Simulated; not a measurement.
## Moving the knobs of a GW run on Te2Pd (1T monolayer)

Aim: change settings of a G0W0 run on Te2Pd (1T monolayer) and see what moves.

Method: G0W0 on PBEsol, plane waves, PAW.

### Step 1. Set-up

The cell holds 3 atoms: 1 Pd and 2 Te. Cell: a = 3.971 Å, b = 3.971 Å, c = 28.600 Å, α = 90.0°, β = 90.0°, γ = 120.0°. Vacuum lies along c.

The structure was relaxed with PBEsol. The runs that relaxed it are not among those shown. Spin-orbit coupling is left out unless a step names it. The default PAW set here is soft_2. Its files were made with PBE. The Coulomb interaction is cut off across the vacuum.

### Step 2. The base run: 6×6×1 mesh, 241 empty bands, screening to 42 eV

G0W0 replaces the xc potential by the self-energy, built once from these orbitals. Only a window of levels is corrected, while the sums run over the empty bands that the input names.

File input.yaml:

```yaml
crystal:
  lattice:
    - [3.9710432562, 0.0, 0.0]
    - [-1.9855216281, 3.4390243394, 0.0]
    - [0.0, 0.0, 28.6]
  atoms:
    - { symbol: Pd, position: [0.0, 0.0, 0.5] }
    - { symbol: Te, position: [0.3333333333, 0.6666666667, 0.5475690904] }
    - { symbol: Te, position: [0.6666666667, 0.3333333333, 0.4524309096] }
  periodic: [true, true, false]
kpoints:
  mp_grid: { grid: [6, 6, 1] }
hamiltonian:
  xc: pbesol
scf:
  occupations: { method: fixed }
gw:
  n_empty_bands: 241
  ecut_chi: 42.0
  qp_bands: [v2, c2]
  qp_kpoints: band_edges
  screening: { model: contour_deformation }
```

Run with:

```console
> dft run input.yaml --threads 4 --pin off --max-ram 13824MiB --backend cpu --events-out ev --progress --plain --runs-dir out
```

Numbers of over 12 decimals in the logs are rounded to 6 here.

The program printed:

```text
Engine: dft, aarch64-unknown-linux-gnu
Pseudopotentials: kind: paw
Pseudopotential: Pd, paw, valence charge 18, recommended cutoff 420 eV (normal), Pd.paw
Pseudopotential: Te, paw, valence charge 16, recommended cutoff 420 eV (normal), Te.paw
Functional definition: PBEsol
  exchange = pbesol_x
  correlation = pbesol_c
Crystal: 3 atoms, lattice volume = 390.576 Å³
Basis set: ecut = 420 eV, 7715 PW (Γ)
Bands: 30, of which v1, the nominal top of the filled ones, is band 25 counted from 1 (24 counted from 0)
Symmetry: 12 space group operations
Space group: P-3m1 (ITA 164), of the structure as read, at distance tolerance 7.3e-5 Å
k-points: 7 of 36
Non-local potential: Pd, projectors of the file, l = 0: 2, l = 1: 2, l = 2: 2, l = 3: 1
Non-local potential: Te, projectors of the file, l = 0: 2, l = 1: 2, l = 2: 2, l = 3: 2
PAW form: soft (Blöchl's): semilocal exchange-correlation on the pseudo side does not see the compensation charge
PAW frozen core: Pd, regenerated for the run's functional, and the local potential with it (the file was generated under x = pbe(κ = 0.804, μ = 0.219515), c = pbe(β = 0.066725))
PAW frozen core: Te, regenerated for the run's functional, and the local potential with it (the file was generated under x = pbe(κ = 0.804, μ = 0.219515), c = pbe(β = 0.066725))
PAW one-centre angular grid: Pd, 590 points (default); XC on 64 Gauss nodes
PAW one-centre angular grid: Te, 590 points (default); XC on 64 Gauss nodes
Initial density: superposition of atomic densities (neutral atoms: chi_scale 0, normalization atom), corrected by the library's trained network
Initial wavefunctions: pseudopotential atomic-orbital guess
Functional: x = pbesol(κ = 0.804, μ = 0.123457), c = pbesol(β = 0.046)
SCF iter   1: F=—  HF=-20710.303671 eV  |F-HF|=—  |Δ(HF+E_count)|=         —  Δρ=4.23e-3  dr2=8.88e-2  ethr=1.77e-3  ⟨swp⟩=6.4  Hψ=1044  notcnv=0  defer=21
preconditioner: auto → Resta (q_TF=auto, 1.937 Å⁻¹)  ε∞=2.1  [insulator: Δε(μ)=0.533 eV  Ē_g=8.355 eV  n_scr=46 (ndim 8)  ℏωp=8.8 eV  f_vac=0.765  ε∞_Penn≈2.1  vacuum switching on, ρ_ref=5.1e-3 e/Å³]
SCF iter   2: F=—  HF=-20710.304451 eV  |F-HF|=—  |Δ(HF+E_count)|=   7.80e-4  Δρ=4.57e-3  dr2=1.30e-1  ethr=1.78e-4  ⟨swp⟩=3.9  Hψ=553  notcnv=0  defer=21
SCF iter   3: F=—  HF=-20710.284062 eV  |F-HF|=—  |Δ(HF+E_count)|=   2.04e-2  Δρ=6.50e-4  dr2=1.91e-3  ethr=1.78e-4  ⟨swp⟩=2.6  Hψ=290  notcnv=0  defer=21
SCF iter   4: F=—  HF=-20710.284090 eV  |F-HF|=—  |Δ(HF+E_count)|=   2.76e-5  Δρ=1.51e-4  dr2=1.22e-4  ethr=3.81e-6  ⟨swp⟩=3.0  Hψ=473  notcnv=0  defer=21
SCF iter   5: F=—  HF=-20710.284091 eV  |F-HF|=—  |Δ(HF+E_count)|=   1.32e-6  Δρ=5.41e-5  dr2=2.04e-5  ethr=2.44e-7  ⟨swp⟩=4.6  Hψ=526  notcnv=0  defer=21
[...]
Σ components = -20710.284094   (vs F -20710.284094, Δ=0.00e0)
--- Band table (eV; the first three rows and the last of 7) ---
  k-point 0: bands = [... 21 lower, -6.7003, -5.3734, -4.6350, -4.6350, -2.8772, -2.8772, -0.6860 (-0.6883°), -0.6617, ... 1 higher]
  k-point 1: bands = [... 21 lower, -7.0172, -5.7169, -5.0755, -4.9642, -4.1631, -3.0586, -0.2408 (-0.2441°), -0.1244, ... 1 higher]
  k-point 2: bands = [... 21 lower, -7.5281, -7.0034, -6.1243, -5.8009, -3.9228, -3.1040, -0.8022, 0.4249, ... 1 higher]
  k-point 6: bands = [... 21 lower, -8.0892, -7.2261, -6.7515, -6.7515, -4.0554, -4.0554, 0.3886, 1.8626, ... 1 higher]
  ° read free of the cell's end (the report's vacuum.weakly_bound_levels)
--- G₀W₀: contour deformation, 8 samples at zero and on the imaginary axis and 1 off it, 36 q-points, 241 empty bands' worth ---
  eigenvalues of the whole cell's RPA ε∞ on this k-mesh (on a slab, of 1 + 4πα/V) = 1.1834, 12.3581, 12.3581; static W/v taken at q = 0 is 0.277442
  bands read: the sum over 266 bands ends inside a degenerate multiplet in 1 slot, whose members it reads at an even weight; the widest, k=6: bands 266 to 267 (counted from 1) at 1/2 each
  gw.qp_kpoints: band_edges: 6 of 7 stored k-points solved, in 1 pass; an edge of the gap read off the rows below is read off those points alone
    valence top: of the k-points left out ik 3 came nearest to being solved in a further pass, in band 25 (counted from 1, as in the quasiparticle table): it holds the edge there only if its correction is more favourable than any solved in that band by at least 1.746 eV; those differ by 0.139 eV
    conduction bottom: of the k-points left out ik 3 came nearest to being solved in a further pass, in band 26 (counted from 1, as in the quasiparticle table): it holds the edge there only if its correction is more favourable than any solved in that band by at least 0.586 eV; those differ by 0.115 eV
  `?` marks the rows in doubt; gw_qp.tsv's column doubts and the gw_qp event give each row's grounds
    ik  band        ε_KS         Σx   Σc(E_QP)       V_xc       Z   E_QP_lin       E_QP  E_QP is
     0    24     -4.6350   -15.8407     0.8593   -15.2066  0.6604    -4.4130    -4.4098  root
     0    25     -4.6350   -15.8407     0.8593   -15.2066  0.6604    -4.4130    -4.4098  root
     0    26     -2.8772   -16.6884    -2.4795   -19.7898  0.6524    -2.2104    -2.2555  root
     0    27     -2.8772   -16.6884    -2.4795   -19.7898  0.6524    -2.2104    -2.2555  root
     1    24     -5.0755   -17.5484     1.4355   -16.3263  0.6690    -4.8576    -4.8621  root
     1    25     -4.9642   -14.1993     0.9440   -13.3419  0.6456    -4.8783    -4.8776  root
     1    26     -4.1631   -15.7177    -1.9835   -18.2490  0.6602    -3.5770    -3.6153  root
     1    27     -3.0586   -15.3562    -2.6998   -18.6410  0.6315    -2.4481    -2.4735  root
[...]
5    26     -4.0767   -14.6188    -2.3130   -17.4406  0.6507    -3.5385    -3.5678  root ?
[...]
6    24     -6.7515   -24.4460     3.7318   -20.8973  0.6166    -6.5731    -6.5684  root
     6    25     -6.7515   -24.4460     3.7318   -20.8973  0.6166    -6.5731    -6.5684  root
     6    26     -4.0554   -14.2011    -2.5076   -17.2229  0.6455    -3.5152    -3.5412  root
     6    27     -4.0554   -14.2011    -2.5076   -17.2229  0.6455    -3.5152    -3.5412  root
[key lines of the parts left out:]
SCF converged after 7 iterations
Free energy (F): -20710.284094 eV
Fermi energy:    -4.634955 eV
```

The job ended after 56 s (4 threads of Arm Neoverse V1, shared host; peak memory 1.7 GiB; 3.6 min of CPU time).

The column dr2 measures how far the density is from self-consistency, as an energy; F and HF (Harris–Foulkes) agree once it is small.

This step gave:

- bands summed: 266
- plane waves in the screening matrix: 235
- q-points in the mesh: 36
- G0W0 gap on the mesh: 0.7945 eV
- k of the valence top: 0, 0, 0
- k of the conduction bottom: 0, 0.1667, 0
- starting gap on the mesh: 0.4718 eV
- Z at the valence top: 0.6604
- Z at the conduction bottom: 0.6602
- least direct G0W0 gap on the computed points: 1.247 eV

The gap on the mesh goes from 0.47 eV to 0.79 eV, a correction of +0.32 eV. Between the two edge states, bare exchange in place of the xc potential would open the gap by 3.17 eV, and correlation takes back 2.84 eV.

### Step 3. Variant: frequency model

Edit input.yaml of step 2 so:

```diff
@@ -21,2 +21,2 @@
   qp_kpoints: band_edges
-  screening: { model: contour_deformation }
+  screening: { model: godby_needs }
```

The program printed:

```text
[...]
Crystal: 3 atoms, lattice volume = 390.576 Å³
Basis set: ecut = 420 eV, 7715 PW (Γ)
Bands: 30, of which v1, the nominal top of the filled ones, is band 25 counted from 1 (24 counted from 0)
Symmetry: 12 space group operations
[...]
k-points: 7 of 36
[...]
SCF iter   1: F=—  HF=-20710.303671 eV  |F-HF|=—  |Δ(HF+E_count)|=         —  Δρ=4.23e-3  dr2=8.88e-2  ethr=1.77e-3  ⟨swp⟩=6.4  Hψ=1044  notcnv=0  defer=21
[...]
SCF iter   7: F=-20710.284094 eV  HF=-20710.284094 eV  |F-HF|=1.63e-8  |Δ(HF+E_count)|=   8.72e-7  Δρ=3.72e-6  dr2=9.08e-8  ethr=2.00e-10  ⟨swp⟩=21.9  Hψ=1304  notcnv=0
SCF 1 converged in 7 iterations: F = -20710.284094 eV  dr2 = 9.08e-8
[...]
NSCF: frozen V_eff on 7 k-points
G₀W₀ screening: q 1/7
[... further progress lines ...]
SCF converged after 7 iterations
Free energy (F): -20710.284094 eV
[...]
Internal energy: -20710.284094 eV  (E = F + TS)
E sigma→0 (E₀):  -20710.284094 eV
Fermi energy:    -4.634955 eV
[...]
--- Band table (eV; the first three rows and the last of 7) ---
  k-point 0: bands = [... 21 lower, -6.7003, -5.3734, -4.6350, -4.6350, -2.8772, -2.8772, -0.6860 (-0.6883°), -0.6617, ... 1 higher]
  k-point 1: bands = [... 21 lower, -7.0172, -5.7169, -5.0755, -4.9642, -4.1631, -3.0586, -0.2408 (-0.2441°), -0.1244, ... 1 higher]
  k-point 2: bands = [... 21 lower, -7.5281, -7.0034, -6.1243, -5.8009, -3.9228, -3.1040, -0.8022, 0.4249, ... 1 higher]
  k-point 6: bands = [... 21 lower, -8.0892, -7.2261, -6.7515, -6.7515, -4.0554, -4.0554, 0.3886, 1.8626, ... 1 higher]
  ° read free of the cell's end (the report's vacuum.weakly_bound_levels)
--- G₀W₀: ω_p = 34.8340 eV, 36 q-points, 241 empty bands' worth ---
[...]
GN-PPA: 868542/2113819 pairs with Re ω̃² < 0 across q-mesh
[...]
0    24     -4.6350   -15.8407     0.8787   -15.2066  0.7728    -4.3909    -4.3904  root
     0    25     -4.6350   -15.8407     0.8787   -15.2066  0.7728    -4.3909    -4.3904  root
     0    26     -2.8772   -16.6884    -2.2430   -19.7898  0.7650    -2.0156    -2.0189  root
     0    27     -2.8772   -16.6884    -2.2430   -19.7898  0.7650    -2.0156    -2.0189  root
     1    24     -5.0755   -17.5484     1.4490   -16.3263  0.7710    -4.8490    -4.8486  root
     1    25     -4.9642   -14.1993     0.9090   -13.3419  0.7743    -4.9126    -4.9126  root
     1    26     -4.1631   -15.7177    -1.8591   -18.2490  0.7712    -3.4873    -3.4909  root
     1    27     -3.0586   -15.3562    -2.4834   -18.6410  0.7656    -2.2510    -2.2572  root
[...]
6    24     -6.7515   -24.4460     3.7320   -20.8973  0.7519    -6.5686    -6.5682  root
     6    25     -6.7515   -24.4460     3.7320   -20.8973  0.7519    -6.5686    -6.5682  root
     6    26     -4.0554   -14.2011    -2.3951   -17.2229  0.7688    -3.4249    -3.4287  root
     6    27     -4.0554   -14.2011    -2.3951   -17.2229  0.7688    -3.4249    -3.4287  root
```

Elapsed: 61 s, on 4 threads; peak memory 1.7 GiB.

The G0W0 gap on the mesh is 0.900 eV.

Against the base:

```
        setting                 base       variant
frequency model  contour deformation  plasmon pole
```

```
                                    quantity  variant   base
                    starting gap on the mesh    0.472  0.472
                        G0W0 gap on the mesh    0.900  0.794
least direct G0W0 gap on the computed points    1.358  1.247
                        Z at the valence top    0.773  0.660
                  Z at the conduction bottom    0.771  0.660
```

### Step 4. Summary of results

```yaml
base: 0.79 eV, 56 s
frequency_model: 0.90 eV, 61 s
```

**Reading.** Frequency model: the gap moves by +0.11 eV. All runs here use a coarse mesh and modest cutoffs; they test settings and are not final values. The mesh in the plane is coarse for a sheet; gap and any exciton binding can still move on denser ones. The runs have no spin polarisation. For a closed low-spin shell that is the natural state; where a d or f shell is open it is a constraint, and the gap is then not the crystal's own. With d states at the gap, one-shot GW leans hard on its start. The many-body steps are scalar-relativistic: spin-orbit coupling is not in them.

[Paths, hosts, dates, memory and timing lines, banners, echoed tables and standing remarks are left out of the program output.]

[Logs are printed without paths, hosts, clocks, repeated set-up lines and the standing remarks that a program may print on its own settings, such as how far it seeks lower states.]

[Runs of the session that timed out or met a known fault of the program may be left out.]

[Cells called generated may have been cut or substituted from an entry of the Crystallography Open Database or the Materials Project.]

[Hosts, paths, dates, database ids (printed as entryN), source tags and the programs' standing remarks are cut or masked in the printed files.]
